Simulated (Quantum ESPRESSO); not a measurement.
# 1T-HfS2, 1 layer, rectangular cell, stepped through strain along the second axis, part 5 of 7

Aim: how the results for 1T-HfS2, 1 layer, rectangular cell change with strain along the second axis.

Quantum ESPRESSO 7.5; plane-wave DFT, PBE, GBRV ultrasoft pseudopotentials.

So far. Step 3 (Relaxing the ions, -4 %): The relaxation lowers the energy by 6 meV an atom. Step 6 (Bands along a path, -4 %): Along this path the valence top lies at Γ and the conduction bottom at S.

### Step 7. Relaxing the ions, -3 %

The input, m1.relax.in:

```
&control
  prefix = 'm1.relax'
  outdir = './out'
  pseudo_dir = './pseudo'
  nstep = 40
  forc_conv_thr = 0.0003
  calculation = 'relax'
  tstress = .true.
/
&system
  ibrav = 0
  nat = 6
  ntyp = 2
  ecutwfc = 50
  ecutrho = 250
  occupations = 'smearing'
  smearing = 'fd'
  degauss = 0.002
/
&electrons
  conv_thr = 1e-09
  mixing_beta = 0.4
  electron_maxstep = 120
  mixing_mode = 'plain'
/
&ions
/
ATOMIC_SPECIES
  S   32.0600  s_pbe_v1.4.uspp.F.UPF
  Hf  178.4900  hf_pbe_v1.uspp.F.UPF
CELL_PARAMETERS angstrom
  3.65470642900000 0.00000000000000 0.00000000000000
  0.00000000000000 6.13772803475000 0.00000000000000
  0.00000000000000 0.00000000000000 18.21215919100000
ATOMIC_POSITIONS crystal
  S   0.500000000000 0.166642535900 0.420767098700
  S   0.000000000000 0.666642506000 0.420767099700
  Hf  0.000000000000 0.000000000000 0.500000000000
  Hf  0.500000000000 0.500000000000 0.500000000000
  S   0.000000000000 0.333357493900 0.579232900300
  S   0.500000000000 0.833357464000 0.579232901300
K_POINTS automatic
  8 4 1 0 0 0
```

The run is started by

```
> OMP_NUM_THREADS=1 mpirun -n 4 pw.x -nk 2 -in m1.relax.in > m1.relax.out
```

The log of the run:

```text
[banner, memory and clock lines left out]
Program PWSCF v.7.5 starts
[...]
Message from routine setup:
[...]
number of electrons       =        48.00
     number of Kohn-Sham states=           29
     kinetic-energy cutoff     =      50.0000  Ry
     charge density cutoff     =     250.0000  Ry
[...]
number of k points=    15  Fermi-Dirac smearing, width (Ry)=  0.0020
[...]
Dense  grid:   184029 G-vectors     FFT dimensions: (  36,  60, 180)
[...]
negative rho (up, down):  2.259E-01 0.000E+00
     Starting wfcs are   42 randomized atomic wfcs
[...]
negative rho (up, down):  2.192E-01 0.000E+00
[...]
estimated scf accuracy    <       2.11537227 Ry
[...]
negative rho (up, down):  2.186E-01 0.000E+00
[...]
estimated scf accuracy    <       0.40484491 Ry
[...]
negative rho (up, down):  2.201E-01 0.000E+00
[...]
estimated scf accuracy    <       0.04346811 Ry
[...]
negative rho (up, down):  2.221E-01 0.000E+00
[...]
estimated scf accuracy    <       0.01507182 Ry
[...]
negative rho (up, down):  2.222E-01 0.000E+00
[...]
estimated scf accuracy    <       0.00835291 Ry
[...]
negative rho (up, down):  2.228E-01 0.000E+00
[...]
estimated scf accuracy    <       0.00082176 Ry
[...]
negative rho (up, down):  2.229E-01 0.000E+00
[...]
estimated scf accuracy    <       0.00008434 Ry
[...]
negative rho (up, down):  2.229E-01 0.000E+00
[...]
estimated scf accuracy    <       0.00000215 Ry
[...]
negative rho (up, down):  2.229E-01 0.000E+00
[...]
estimated scf accuracy    <       0.00000012 Ry
[...]
negative rho (up, down):  2.229E-01 0.000E+00
[...]
estimated scf accuracy    <       0.00000022 Ry
[...]
negative rho (up, down):  2.229E-01 0.000E+00
[...]
estimated scf accuracy    <       0.00000002 Ry
[...]
negative rho (up, down):  2.229E-01 0.000E+00
[...]
the Fermi energy is    -1.2606 ev
!    total energy              =    -415.01772570 Ry
     estimated scf accuracy    <          6.2E-10 Ry
     smearing contrib. (-TS)   =      -0.00000000 Ry
     internal energy E=F+TS    =    -415.01772570 Ry
[...]
one-electron contribution =   -1310.38492337 Ry
     hartree contribution      =     654.90556288 Ry
     xc contribution           =    -185.37736756 Ry
     ewald contribution        =     425.83900235 Ry
     convergence has been achieved in  12 iterations
     negative rho (up, down):  2.229E-01 0.000E+00
[...]
Total force =     0.026834     Total SCF correction =     0.000037
[...]
negative rho (up, down):  2.229E-01 0.000E+00
[...]
negative rho (up, down):  2.229E-01 0.000E+00
[...]
negative rho (up, down):  2.229E-01 0.000E+00
[...]
estimated scf accuracy    <       0.00005802 Ry
[...]
negative rho (up, down):  2.229E-01 0.000E+00
[...]
estimated scf accuracy    <       0.00001058 Ry
[...]
negative rho (up, down):  2.229E-01 0.000E+00
[...]
estimated scf accuracy    <       0.00000126 Ry
[...]
negative rho (up, down):  2.229E-01 0.000E+00
[...]
estimated scf accuracy    <       0.00000092 Ry
[...]
negative rho (up, down):  2.229E-01 0.000E+00
[...]
estimated scf accuracy    <       0.00000013 Ry
[...]
negative rho (up, down):  2.229E-01 0.000E+00
[...]
estimated scf accuracy    <          3.8E-09 Ry
[...]
negative rho (up, down):  2.229E-01 0.000E+00
[...]
the Fermi energy is    -1.2533 ev
!    total energy              =    -415.01835339 Ry
     estimated scf accuracy    <          5.5E-10 Ry
     smearing contrib. (-TS)   =      -0.00000000 Ry
     internal energy E=F+TS    =    -415.01835339 Ry
[...]
one-electron contribution =   -1308.06224843 Ry
     hartree contribution      =     653.73616227 Ry
     xc contribution           =    -185.36066705 Ry
     ewald contribution        =     424.66839983 Ry
     convergence has been achieved in   7 iterations
     negative rho (up, down):  2.229E-01 0.000E+00
[...]
Total force =     0.019971     Total SCF correction =     0.000029
[...]
negative rho (up, down):  2.229E-01 0.000E+00
[...]
negative rho (up, down):  2.229E-01 0.000E+00
[...]
negative rho (up, down):  2.229E-01 0.000E+00
[...]
estimated scf accuracy    <       0.00007032 Ry
[...]
negative rho (up, down):  2.229E-01 0.000E+00
[...]
estimated scf accuracy    <       0.00001324 Ry
[...]
negative rho (up, down):  2.229E-01 0.000E+00
[...]
estimated scf accuracy    <       0.00000157 Ry
[...]
negative rho (up, down):  2.229E-01 0.000E+00
[...]
estimated scf accuracy    <       0.00000120 Ry
[...]
negative rho (up, down):  2.229E-01 0.000E+00
[...]
estimated scf accuracy    <       0.00000018 Ry
[...]
negative rho (up, down):  2.229E-01 0.000E+00
[...]
estimated scf accuracy    <          6.1E-09 Ry
[...]
negative rho (up, down):  2.229E-01 0.000E+00
[...]
estimated scf accuracy    <          9.0E-10 Ry
[...]
negative rho (up, down):  2.229E-01 0.000E+00
[...]
estimated scf accuracy    <          1.6E-10 Ry
[...]
negative rho (up, down):  2.229E-01 0.000E+00
[...]
the Fermi energy is    -1.2619 ev
!    total energy              =    -415.01883372 Ry
     estimated scf accuracy    <          6.2E-11 Ry
     smearing contrib. (-TS)   =      -0.00000000 Ry
     internal energy E=F+TS    =    -415.01883372 Ry
[...]
one-electron contribution =   -1305.53768204 Ry
     hartree contribution      =     652.46512956 Ry
     xc contribution           =    -185.34259475 Ry
     ewald contribution        =     423.39631351 Ry
     convergence has been achieved in   9 iterations
     negative rho (up, down):  2.229E-01 0.000E+00
[...]
Total force =     0.012606     Total SCF correction =     0.000018
[...]
negative rho (up, down):  2.229E-01 0.000E+00
[...]
negative rho (up, down):  2.230E-01 0.000E+00
[...]
negative rho (up, down):  2.230E-01 0.000E+00
[...]
estimated scf accuracy    <       0.00017067 Ry
[...]
negative rho (up, down):  2.230E-01 0.000E+00
[...]
estimated scf accuracy    <       0.00004438 Ry
[...]
negative rho (up, down):  2.230E-01 0.000E+00
[...]
estimated scf accuracy    <       0.00000423 Ry
[...]
negative rho (up, down):  2.230E-01 0.000E+00
[...]
estimated scf accuracy    <       0.00000521 Ry
[...]
negative rho (up, down):  2.230E-01 0.000E+00
[...]
estimated scf accuracy    <       0.00000038 Ry
[...]
negative rho (up, down):  2.230E-01 0.000E+00
[...]
estimated scf accuracy    <       0.00000003 Ry
[...]
negative rho (up, down):  2.230E-01 0.000E+00
[...]
estimated scf accuracy    <          3.4E-09 Ry
[...]
negative rho (up, down):  2.230E-01 0.000E+00
[...]
estimated scf accuracy    <          9.2E-10 Ry
[...]
negative rho (up, down):  2.230E-01 0.000E+00
[...]
estimated scf accuracy    <          1.2E-10 Ry
[...]
negative rho (up, down):  2.230E-01 0.000E+00
[...]
the Fermi energy is    -1.2673 ev
!    total energy              =    -415.01915226 Ry
     estimated scf accuracy    <          4.4E-11 Ry
     smearing contrib. (-TS)   =      -0.00000000 Ry
     internal energy E=F+TS    =    -415.01915226 Ry
[...]
one-electron contribution =   -1301.82041452 Ry
     hartree contribution      =     650.59401650 Ry
     xc contribution           =    -185.31612997 Ry
     ewald contribution        =     421.52337572 Ry
     convergence has been achieved in  10 iterations
     negative rho (up, down):  2.230E-01 0.000E+00
[...]
Total force =     0.002450     Total SCF correction =     0.000009
[...]
negative rho (up, down):  2.230E-01 0.000E+00
[...]
negative rho (up, down):  2.230E-01 0.000E+00
[...]
negative rho (up, down):  2.230E-01 0.000E+00
[...]
estimated scf accuracy    <       0.00000530 Ry
[...]
negative rho (up, down):  2.230E-01 0.000E+00
[...]
estimated scf accuracy    <       0.00000136 Ry
[...]
negative rho (up, down):  2.230E-01 0.000E+00
[...]
estimated scf accuracy    <       0.00000014 Ry
[...]
negative rho (up, down):  2.230E-01 0.000E+00
[...]
estimated scf accuracy    <       0.00000012 Ry
[...]
negative rho (up, down):  2.230E-01 0.000E+00
[...]
estimated scf accuracy    <       0.00000004 Ry
[...]
negative rho (up, down):  2.230E-01 0.000E+00
[...]
estimated scf accuracy    <          4.0E-09 Ry
[...]
negative rho (up, down):  2.230E-01 0.000E+00
[...]
estimated scf accuracy    <          8.7E-11 Ry
[...]
negative rho (up, down):  2.230E-01 0.000E+00
[...]
estimated scf accuracy    <          3.2E-10 Ry
[...]
negative rho (up, down):  2.230E-01 0.000E+00
[...]
estimated scf accuracy    <          1.0E-10 Ry
[...]
negative rho (up, down):  2.230E-01 0.000E+00
[...]
the Fermi energy is    -1.2655 ev
!    total energy              =    -415.01916244 Ry
     estimated scf accuracy    <          7.1E-12 Ry
     smearing contrib. (-TS)   =      -0.00000000 Ry
     internal energy E=F+TS    =    -415.01916244 Ry
[...]
one-electron contribution =   -1301.24642341 Ry
     hartree contribution      =     650.30499367 Ry
     xc contribution           =    -185.31202358 Ry
     ewald contribution        =     421.23429089 Ry
     convergence has been achieved in  10 iterations
     negative rho (up, down):  2.230E-01 0.000E+00
[...]
Total force =     0.001572     Total SCF correction =     0.000007
[...]
negative rho (up, down):  2.230E-01 0.000E+00
[...]
negative rho (up, down):  2.230E-01 0.000E+00
[...]
negative rho (up, down):  2.230E-01 0.000E+00
[...]
estimated scf accuracy    <       0.00000047 Ry
[...]
negative rho (up, down):  2.230E-01 0.000E+00
[...]
estimated scf accuracy    <       0.00000008 Ry
[...]
negative rho (up, down):  2.230E-01 0.000E+00
[...]
estimated scf accuracy    <       0.00000001 Ry
[...]
negative rho (up, down):  2.230E-01 0.000E+00
[...]
estimated scf accuracy    <          2.6E-09 Ry
[...]
negative rho (up, down):  2.230E-01 0.000E+00
[...]
estimated scf accuracy    <          6.2E-10 Ry
[...]
negative rho (up, down):  2.230E-01 0.000E+00
[...]
estimated scf accuracy    <          1.2E-10 Ry
[...]
negative rho (up, down):  2.230E-01 0.000E+00
[...]
estimated scf accuracy    <          9.3E-11 Ry
[...]
negative rho (up, down):  2.230E-01 0.000E+00
[...]
estimated scf accuracy    <          1.0E-11 Ry
[...]
negative rho (up, down):  2.230E-01 0.000E+00
[...]
the Fermi energy is    -1.2653 ev
!    total energy              =    -415.01916536 Ry
     estimated scf accuracy    <          9.9E-13 Ry
     smearing contrib. (-TS)   =      -0.00000000 Ry
     internal energy E=F+TS    =    -415.01916536 Ry
[...]
one-electron contribution =   -1301.19668954 Ry
     hartree contribution      =     650.27991493 Ry
     xc contribution           =    -185.31162577 Ry
     ewald contribution        =     421.20923502 Ry
     convergence has been achieved in   9 iterations
     negative rho (up, down):  2.230E-01 0.000E+00
[...]
Total force =     0.001286     Total SCF correction =     0.000002
[...]
negative rho (up, down):  2.230E-01 0.000E+00
[...]
negative rho (up, down):  2.230E-01 0.000E+00
[...]
negative rho (up, down):  2.230E-01 0.000E+00
[...]
estimated scf accuracy    <       0.00000054 Ry
[...]
negative rho (up, down):  2.230E-01 0.000E+00
[...]
estimated scf accuracy    <       0.00000009 Ry
[...]
negative rho (up, down):  2.230E-01 0.000E+00
[...]
estimated scf accuracy    <       0.00000001 Ry
[...]
negative rho (up, down):  2.230E-01 0.000E+00
[...]
estimated scf accuracy    <          3.3E-09 Ry
[...]
negative rho (up, down):  2.230E-01 0.000E+00
[...]
estimated scf accuracy    <          7.7E-10 Ry
[...]
negative rho (up, down):  2.230E-01 0.000E+00
[...]
estimated scf accuracy    <          7.9E-11 Ry
[...]
negative rho (up, down):  2.230E-01 0.000E+00
[...]
estimated scf accuracy    <          1.7E-10 Ry
[...]
negative rho (up, down):  2.230E-01 0.000E+00
[...]
the Fermi energy is    -1.2653 ev
!    total energy              =    -415.01916819 Ry
     estimated scf accuracy    <          4.2E-12 Ry
     smearing contrib. (-TS)   =      -0.00000000 Ry
     internal energy E=F+TS    =    -415.01916819 Ry
[...]
one-electron contribution =   -1301.26774824 Ry
     hartree contribution      =     650.31559855 Ry
     xc contribution           =    -185.31206783 Ry
     ewald contribution        =     421.24504933 Ry
     convergence has been achieved in   8 iterations
     negative rho (up, down):  2.230E-01 0.000E+00
[...]
Total force =     0.000837     Total SCF correction =     0.000003
[...]
negative rho (up, down):  2.230E-01 0.000E+00
[...]
negative rho (up, down):  2.230E-01 0.000E+00
[...]
negative rho (up, down):  2.230E-01 0.000E+00
[...]
estimated scf accuracy    <       0.00000114 Ry
[...]
negative rho (up, down):  2.230E-01 0.000E+00
[...]
estimated scf accuracy    <       0.00000022 Ry
[...]
negative rho (up, down):  2.230E-01 0.000E+00
[...]
estimated scf accuracy    <       0.00000003 Ry
[...]
negative rho (up, down):  2.230E-01 0.000E+00
[...]
estimated scf accuracy    <          5.6E-09 Ry
[...]
negative rho (up, down):  2.230E-01 0.000E+00
[...]
estimated scf accuracy    <          3.5E-09 Ry
[...]
negative rho (up, down):  2.230E-01 0.000E+00
[...]
estimated scf accuracy    <          3.9E-11 Ry
[...]
negative rho (up, down):  2.230E-01 0.000E+00
[...]
estimated scf accuracy    <          6.4E-11 Ry
[...]
negative rho (up, down):  2.230E-01 0.000E+00
[...]
the Fermi energy is    -1.2656 ev
!    total energy              =    -415.01916994 Ry
     estimated scf accuracy    <          1.7E-12 Ry
     smearing contrib. (-TS)   =      -0.00000000 Ry
     internal energy E=F+TS    =    -415.01916994 Ry
[...]
one-electron contribution =   -1301.46814803 Ry
     hartree contribution      =     650.41633463 Ry
     xc contribution           =    -185.31340184 Ry
     ewald contribution        =     421.34604530 Ry
     convergence has been achieved in   8 iterations
     negative rho (up, down):  2.230E-01 0.000E+00
[...]
Total force =     0.000136     Total SCF correction =     0.000001
[...]
negative rho (up, down):  2.230E-01 0.000E+00
[...]
```

Elapsed: 7.9 min, on 4 MPI ranks of Arm Neoverse V1, shared host; peak memory 1.6 GiB; 32 min of CPU time.

Relaxation path:

| step | energy less that of the first step (eV) | largest force (eV/Å) |
| --- | --- | --- |
| 1 | 0.0000 | 0.3450 |
| 2 | -0.0085 | 0.2567 |
| 3 | -0.0151 | 0.1621 |
| 4 | -0.0194 | 0.0315 |
| 5 | -0.0195 | 0.0202 |
| 6 | -0.0196 | 0.0165 |
| 7 | -0.0196 | 0.0108 |
| 8 | -0.0196 | 0.0017 |

The atoms that moved most (Å):

| atom | dx | dy | dz | length |
| --- | --- | --- | --- | --- |
| S5 | 0.000 | 0.015 | 0.025 | 0.029 |
| S2 | 0.000 | -0.015 | -0.025 | 0.029 |
| S1 | 0.000 | -0.015 | -0.025 | 0.029 |
| S6 | 0.000 | 0.015 | 0.025 | 0.029 |

Final coordinates:

```xyz
6
Lattice="3.6547 0.0000 0.0000 0.0000 6.1377 0.0000 0.0000 0.0000 18.2122" Properties=species:S:1:pos:R:3
S     1.8274    1.0078    7.6380
S     0.0000    4.0766    7.6380
Hf    0.0000    0.0000    9.1061
Hf    1.8274    3.0689    9.1061
S     0.0000    2.0611   10.5742
S     1.8274    5.1300   10.5742
```

The relaxation lowers the energy by 3 meV an atom.

Numbers from this step:

```
free energy  : -5646.6235 eV
Fermi energy : -1.266 eV
```

### Step 8. SCF with pw.x, -3 %

The input, m1.scf.in:

```
&control
  prefix = 'm1.scf'
  outdir = './out'
  pseudo_dir = './pseudo'
  calculation = 'scf'
  tprnfor = .true.
/
&system
  ibrav = 0
  nat = 6
  ntyp = 2
  ecutwfc = 40
  ecutrho = 200
  occupations = 'smearing'
  smearing = 'fd'
  degauss = 0.002
  nbnd = 28
/
&electrons
  conv_thr = 1e-09
  mixing_beta = 0.4
  electron_maxstep = 120
  mixing_mode = 'plain'
/
ATOMIC_SPECIES
  S   32.0600  s_pbe_v1.4.uspp.F.UPF
  Hf  178.4900  hf_pbe_v1.uspp.F.UPF
CELL_PARAMETERS angstrom
  3.65470642900000 0.00000000000000 0.00000000000000
  0.00000000000000 6.13772803475000 0.00000000000000
  0.00000000000000 0.00000000000000 18.21215919100000
ATOMIC_POSITIONS crystal
  S   0.500000000000 0.164191091900 0.419388002900
  S   0.000000000000 0.664191067500 0.419388001400
  Hf  0.000000000000 0.000000000000 0.500000000000
  Hf  0.500000000000 0.500000000000 0.500000000000
  S   0.000000000000 0.335808932400 0.580611998600
  S   0.500000000000 0.835808908000 0.580611997100
K_POINTS automatic
  8 4 1 0 0 0
```

The run is started by

```
> OMP_NUM_THREADS=1 mpirun -n 4 pw.x -nk 2 -in m1.scf.in > m1.scf.out
```

The log of the run:

```text
[banner, memory and clock lines left out]
Program PWSCF v.7.5 starts
[...]
Message from routine setup:
[...]
number of electrons       =        48.00
     number of Kohn-Sham states=           28
     kinetic-energy cutoff     =      40.0000  Ry
     charge density cutoff     =     200.0000  Ry
[...]
number of k points=    15  Fermi-Dirac smearing, width (Ry)=  0.0020
[...]
Dense  grid:   131793 G-vectors     FFT dimensions: (  32,  54, 160)
[...]
negative rho (up, down):  2.361E-01 0.000E+00
     Starting wfcs are   42 randomized atomic wfcs
[...]
negative rho (up, down):  2.275E-01 0.000E+00
[...]
estimated scf accuracy    <       2.11557799 Ry
[...]
negative rho (up, down):  2.263E-01 0.000E+00
[...]
estimated scf accuracy    <       0.41336757 Ry
[...]
negative rho (up, down):  2.275E-01 0.000E+00
[...]
estimated scf accuracy    <       0.04603956 Ry
[...]
negative rho (up, down):  2.295E-01 0.000E+00
[...]
estimated scf accuracy    <       0.01393336 Ry
[...]
negative rho (up, down):  2.294E-01 0.000E+00
[...]
estimated scf accuracy    <       0.00580314 Ry
[...]
negative rho (up, down):  2.299E-01 0.000E+00
[...]
estimated scf accuracy    <       0.00057909 Ry
[...]
negative rho (up, down):  2.300E-01 0.000E+00
[...]
estimated scf accuracy    <       0.00014534 Ry
[...]
negative rho (up, down):  2.299E-01 0.000E+00
[...]
estimated scf accuracy    <       0.00001126 Ry
[...]
negative rho (up, down):  2.299E-01 0.000E+00
[...]
estimated scf accuracy    <       0.00000049 Ry
[...]
negative rho (up, down):  2.299E-01 0.000E+00
[...]
estimated scf accuracy    <       0.00000020 Ry
[...]
negative rho (up, down):  2.299E-01 0.000E+00
[...]
estimated scf accuracy    <       0.00000008 Ry
[...]
negative rho (up, down):  2.299E-01 0.000E+00
[...]
estimated scf accuracy    <       0.00000002 Ry
[...]
negative rho (up, down):  2.299E-01 0.000E+00
[...]
the Fermi energy is    -1.2751 ev
!    total energy              =    -415.01786611 Ry
     estimated scf accuracy    <          7.9E-10 Ry
     smearing contrib. (-TS)   =      -0.00000000 Ry
     internal energy E=F+TS    =    -415.01786611 Ry
[...]
one-electron contribution =   -1301.43783834 Ry
     hartree contribution      =     650.39307786 Ry
     xc contribution           =    -185.31915102 Ry
     ewald contribution        =     421.34604539 Ry
     convergence has been achieved in  13 iterations
     negative rho (up, down):  2.299E-01 0.000E+00
[...]
Total force =     0.000407     Total SCF correction =     0.000057
[...]
```

It took 53 s on 4 MPI ranks; peak memory 1.1 GiB.

Read from the output:

- free energy: -5646.6057 eV
- Fermi energy: -1.275 eV
- valence top, on the run's zero: -1.796 eV
- conduction bottom, on the run's zero: -0.7291 eV
- gap by band count: 1.066 eV

[end of part 5 of 7]

[Logs are printed without paths, hosts, clocks, repeated set-up lines and the standing remarks that a program may print on its own settings, such as how far it seeks lower states.]

[Hosts, paths, dates, database ids (printed as entryN), source tags and the programs' standing remarks are cut or masked in the printed files.]

[Maps of the electrostatic potential energy from the unnamed code leave out the sawtooth potential of an applied field or a dipole correction, so their vacuum need not be flat; planar profiles and work functions include it.]
